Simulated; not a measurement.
# Spin valve Cu(100) / 2 Ni(100) / 4 Cu(100) / 2 Ni(100) / Cu(100) and its spacer series, part 3 of 3

How do magnetoresistance and coupling change with the spacer in Cu(100) / 2 Ni(100) / 4 Cu(100) / 2 Ni(100) / Cu(100)?

unnamed code; plane-wave DFT, PBE, PAW files, collinear spin; ballistic transport by layer matching (Landauer), zero bias; PAW set soft_1.

So far, magnetoresistance (%): step 4 (magnetoresistance, 4-layer spacer) 14.8; step 8 (20 atoms, spacer layers 5) 14.1.

## Step 9: Coupling energy, 5-layer spacer

This step: plane-wave DFT, PBE, PAW files, collinear spin; ballistic transport by layer matching (Landauer), zero bias; (E parallel - E antiparallel) / 2A, printed in mJ/m^2; PAW set soft_1.

This step gave:

```yaml
e_parallel_less_e_antiparallel: 0.002315 eV
coupling_of_the_two_films: 2.838 mJ/m²
```

The antiparallel state lies lower, by 2.3 meV per cell.

## Step 10: Parallel, 6-layer spacer, spacer layers 6

The spacer grows to 6 layers, parallel moments first.

This step: plane-wave DFT, PBE, PAW files, collinear spin; ballistic transport by layer matching (Landauer), zero bias; PAW set soft_1.

System of this step: Cu(100) / 2 Ni(100) / 6 Cu(100) / 2 Ni(100) / Cu(100). The cell holds 20 atoms: 16 Cu and 4 Ni. Its edges and angles: a = 2.556 Å, b = 2.556 Å, c = 35.617 Å, α = 90.0°, β = 90.0°, γ = 90.0°. It derives from Cu and Ni. Regions: lead, 10 atoms (10 Cu); films, 10 atoms (4 Ni and 6 Cu). The structure is stacked along c, and the current runs across the ab planes.

Input file input.yaml:

```yaml
crystal:
  lattice:
    - [2.5561627297, 0.0, 0.0]
    - [0.0, 2.5561627297, 0.0]
    - [0.0, 0.0, 35.6174572907]
  atoms:
    - { symbol: Cu, position: [0.0, 0.0, 0.0253735126] }
    - { symbol: Cu, position: [0.5, 0.5, 0.0761205377] }
    - { symbol: Cu, position: [0.0, 0.0, 0.1268675628] }
    - { symbol: Cu, position: [0.5, 0.5, 0.1776145879] }
    - { symbol: Cu, position: [0.0, 0.0, 0.2283616131] }
    - { symbol: Ni, position: [0.5, 0.5, 0.2772410754], spin: 1.0 }
    - { symbol: Ni, position: [0.0, 0.0, 0.3242529749], spin: 1.0 }
    - { symbol: Cu, position: [0.5, 0.5, 0.3731324372] }
    - { symbol: Cu, position: [0.0, 0.0, 0.4238794623] }
    - { symbol: Cu, position: [0.5, 0.5, 0.4746264874] }
    - { symbol: Cu, position: [0.0, 0.0, 0.5253735126] }
    - { symbol: Cu, position: [0.5, 0.5, 0.5761205377] }
    - { symbol: Cu, position: [0.0, 0.0, 0.6268675628] }
    - { symbol: Ni, position: [0.5, 0.5, 0.6757470251], spin: 1.0 }
    - { symbol: Ni, position: [0.0, 0.0, 0.7227589246], spin: 1.0 }
    - { symbol: Cu, position: [0.5, 0.5, 0.7716383869] }
    - { symbol: Cu, position: [0.0, 0.0, 0.8223854121] }
    - { symbol: Cu, position: [0.5, 0.5, 0.8731324372] }
    - { symbol: Cu, position: [0.0, 0.0, 0.9238794623] }
    - { symbol: Cu, position: [0.5, 0.5, 0.9746264874] }
magnetization:
  spin_polarized: true
kpoints:
  mp_grid: { grid: [16, 16, 1] }
hamiltonian:
  xc: pbe
  pseudopotentials: { kind: paw, paw: { folder: soft_1 } }
scf:
  occupations: { method: fermi_dirac, width: 0.05 }
output:
  transmission:
    leads: [[0, 1]]
    kmesh: [24, 24]
    e_range: [-0.27, 0.27]
    de: 0.036
  write_potential: true
  write_density: true
  volumetric_format: npy
```

Started as:

```bash
dft run input.yaml --threads 8 --pin off --max-ram 15360MiB --backend cpu --events-out ev --progress --plain --runs-dir out
```

Numbers of over 12 decimals in the logs are rounded to 6 here.

What it wrote:

```text
[...]
Crystal: 20 atoms, lattice volume = 232.723 Å³
Basis set: ecut = 420 eV, 4571 PW (Γ)
Bands: 228, of which v1, the nominal top of the filled ones, is band 188 counted from 1 (187 counted from 0)
Symmetry: 16 space group operations
[...]
k-points: 45 of 256
[...]
Starting moments: Σ|m| = 4 μB on 4 of 20 sites
[...]
points     : 91, standing for a mesh of 24 x 24
[...]
filled         : 2.8 meV under the level at which it is neutral
    channels       : 9.114583e-1 up, 9.114583e-1 down
[...]
slowest decay  : 0.0789 /Å at (0.4583, 0.3750)
  junction   : crystal 0 to crystal 0, 0.70 to 34.51 Å
    transmission   : 7.552410e-1 up, 5.214369e-1 down
[...]
resistance     : 3.1841e-4 Ω µm² beyond half of each lead's own
[key lines of the parts left out:]
SCF converged after 25 iterations
Magnetization: 1.4948 μB (188.7474 up, 187.2526 down)
Free energy (F): -129361.720312 eV
Fermi energy:    16.574739 eV
```

Run time: 3.7 min. Hardware: 8 threads of Intel Xeon at 2.70GHz, shared host; peak memory 4.6 GiB.

Numbers from this step:

```
free energy                                                                : -129361.7203 eV
energy at zero smearing                                                    : -129361.6646 eV
magnetization                                                              : 1.495 μB
absolute magnetization                                                     : 1.888 μB
step of the lead's potential                                               : 3.6 meV
estimated errors of the lead's conductance                                 : 0, 4.5, 0 % (band edges, k-mesh, distance from neutral)
lead conductance per cell                                                  : 0.9134 G₀
conductance of the junction                                                : 7.37e14 S/m²
junction conductance per cell                                              : 0.6217 G₀
estimated errors of the junction's conductance                             : 0.1, 0, 4.2, 2.6, 0.2 % (energy step, band edges, k-mesh, leads' steps, distance from neutral)
area resistance that the stack adds (contact term taken off, spin by spin) : 0.3184 fΩ m²
```

Per spin. Transmission, zone mean against energy, zero at the Fermi level:

```csv
energy (eV),T up,T down
-0.270,0.681,0.470
-0.234,0.693,0.438
-0.198,0.700,0.440
-0.162,0.711,0.489
-0.126,0.705,0.477
-0.090,0.728,0.490
-0.054,0.730,0.481
-0.018,0.752,0.454
0.018,0.755,0.521
0.054,0.763,0.544
0.090,0.776,0.590
0.126,0.769,0.636
0.162,0.786,0.645
0.198,0.796,0.659
0.234,0.782,0.683
0.270,0.796,0.693
```

The conductance of the junction is 7.4e14 S/m², 14 % over the 6.5e14 S/m² of the last finished run.

## Step 11: Antiparallel, 6-layer spacer, spacer layers 6, alignment antiparallel

The second film's moments are reversed.

input.yaml, as its differences from that of step 10:

```diff
@@ -19,4 +19,4 @@
     - { symbol: Cu, position: [0.0, 0.0, 0.6268675628] }
-    - { symbol: Ni, position: [0.5, 0.5, 0.6757470251], spin: 1.0 }
-    - { symbol: Ni, position: [0.0, 0.0, 0.7227589246], spin: 1.0 }
+    - { symbol: Ni, position: [0.5, 0.5, 0.6757470251], spin: -1.0 }
+    - { symbol: Ni, position: [0.0, 0.0, 0.7227589246], spin: -1.0 }
     - { symbol: Cu, position: [0.5, 0.5, 0.7716383869] }
```

What it wrote:

```text
[...]
Crystal: 20 atoms, lattice volume = 232.723 Å³
Basis set: ecut = 420 eV, 4571 PW (Γ)
Bands: 228, of which v1, the nominal top of the filled ones, is band 188 counted from 1 (187 counted from 0)
Symmetry: 8 space group operations
[...]
k-points: 45 of 256
[...]
Starting moments: Σ|m| = 4 μB on 4 of 20 sites
[...]
points     : 91, standing for a mesh of 24 x 24
[...]
filled         : 4.8 meV under the level at which it is neutral
    channels       : 9.114583e-1 up, 9.114583e-1 down
[...]
slowest decay  : 0.0801 /Å at (0.4583, 0.3750)
  junction   : crystal 0 to crystal 0, 0.70 to 34.51 Å
    transmission   : 5.608058e-1 up, 5.608031e-1 down
[...]
resistance     : 6.2986e-4 Ω µm² beyond half of each lead's own
[key lines of the parts left out:]
SCF converged after 25 iterations
Magnetization: -0.0000 μB (188.0000 up, 188.0000 down)
Free energy (F): -129361.720788 eV
Fermi energy:    16.572064 eV
```

Elapsed: 4.8 min, on 8 threads; peak memory 4.6 GiB; 34 min of CPU time.

This step gave:

| Property | Result |
| --- | --- |
| free energy | -129361.7208 eV |
| energy at zero smearing | -129361.6656 eV |
| absolute magnetization | 1.908 μB |
| step of the lead's potential | 3.5 meV |
| estimated errors of the lead's conductance | 0, 4.5, 0.1 % (band edges, k-mesh, distance from neutral) |
| lead conductance per cell | 0.9132 G₀ |
| conductance of the junction | 6.44e14 S/m² |
| junction conductance per cell | 0.5429 G₀ |
| estimated errors of the junction's conductance | 0.4, 0, 5.9, 3.5, 0.5 % (energy step, band edges, k-mesh, leads' steps, distance from neutral) |
| area resistance that the stack adds (contact term taken off, spin by spin) | 0.6299 fΩ m² |

Per spin. The transmission, zone mean, T up = T down by energy, zero at the Fermi level:

```csv
energy (eV),"transmission, zone mean, T up = T down"
-0.270,0.471
-0.234,0.471
-0.198,0.472
-0.162,0.523
-0.126,0.542
-0.090,0.560
-0.054,0.545
-0.018,0.511
0.018,0.561
0.054,0.574
0.090,0.620
0.126,0.656
0.162,0.678
0.198,0.687
0.234,0.693
0.270,0.702
```

The conductance of the junction is 6.4e14 S/m², 13 % under the 7.4e14 S/m² of the last finished run.

## Step 12: All levels side by side

Times are for 8 threads of Intel Xeon at 2.70GHz, shared host. Results by setting:

```csv
no.,spacer layers,alignment,conductance of the junction (S/m²),magnetization (μB),time,memory (GiB)
1,4,parallel,7.43e14,1.658,3.2 min,3.8
2,4,antiparallel,6.47e14,5.22e-6,4.4 min,3.8
3,5,parallel,7.38e14,1.486,3.9 min,4.6
4,5,antiparallel,6.47e14,-5.87e-6,5.7 min,4.6
5,6,parallel,7.37e14,1.495,3.7 min,4.6
6,6,antiparallel,6.44e14,-4.15e-6,4.8 min,4.6
```

## Step 13: Magnetoresistance, 6-layer spacer

This step: plane-wave DFT, PBE, PAW files, collinear spin; ballistic transport by layer matching (Landauer), zero bias; (parallel - antiparallel) / antiparallel conductance; PAW set soft_1.

Numbers from this step:

| Item | Value |
| --- | --- |
| parallel | 7.37e14 |
| antiparallel | 6.44e14 |
| magnetoresistance | 14.51 % |

Parallel films pass 0.737 and antiparallel ones 0.644×10¹⁵ S/m², a magnetoresistance of 15 %: one spin passes both films easily only when they are parallel.

## Step 14: Coupling energy, 6-layer spacer

This step: plane-wave DFT, PBE, PAW files, collinear spin; ballistic transport by layer matching (Landauer), zero bias; (E parallel - E antiparallel) / 2A, printed in mJ/m^2; PAW set soft_1.

This step gave:

```yaml
e_parallel_less_e_antiparallel: 0.001030 eV
coupling_of_the_two_films: 1.263 mJ/m²
```

The antiparallel state lies lower, by 1.0 meV per cell.

## Step 15: Magnetoresistance against the spacer

This step: plane-wave DFT, PBE, PAW files, collinear spin; ballistic transport by layer matching (Landauer), zero bias; against the spacer's thickness; PAW set soft_1.

Magnetoresistance against spacer:

```csv
spacer (layers),magnetoresistance (%)
4.000,14.8
5.000,14.1
6.000,14.5
```

## Step 16: Coupling against the spacer

Coupling of the two films against spacer:

```csv
spacer (layers),coupling of the two films (mJ/m²)
4.000,-2.71
5.000,2.84
6.000,1.26
```

## Step 17: What came out

```
magnetoresistance, 4 spacer layers              : 14.8 %
magnetoresistance, 5 spacer layers              : 14.1 %
magnetoresistance, 6 spacer layers              : 14.5 %
E parallel less E antiparallel, 4 spacer layers : -2.21 meV
E parallel less E antiparallel, 5 spacer layers : 2.32 meV
E parallel less E antiparallel, 6 spacer layers : 1.03 meV
```

What this shows: The ballistic magnetoresistance lies between 14 and 15 % over these spacers. The energy difference changes sign 1 time along the series. Oscillations are known from such multilayers, but so few spacers, one k-point along the stack and the coupling across the lead don't show one. The cell repeats, so the films also couple across the lead, and with one k-point along the stack and this mesh differences under about 1 meV aren't converged. Interfaces are ideal and not relaxed. One magnetic start was tried for each arrangement, and the two spins conduct in parallel without mixing. Ni(100) is stretched by 2.6 % in plane to fit Cu(100), at its own atomic volume.

[Logs are printed without paths, hosts, clocks, repeated set-up lines and the standing remarks that a program may print on its own settings, such as how far it seeks lower states.]

[Hosts, paths, dates, database ids (printed as entryN), source tags and the programs' standing remarks are cut or masked in the printed files.]
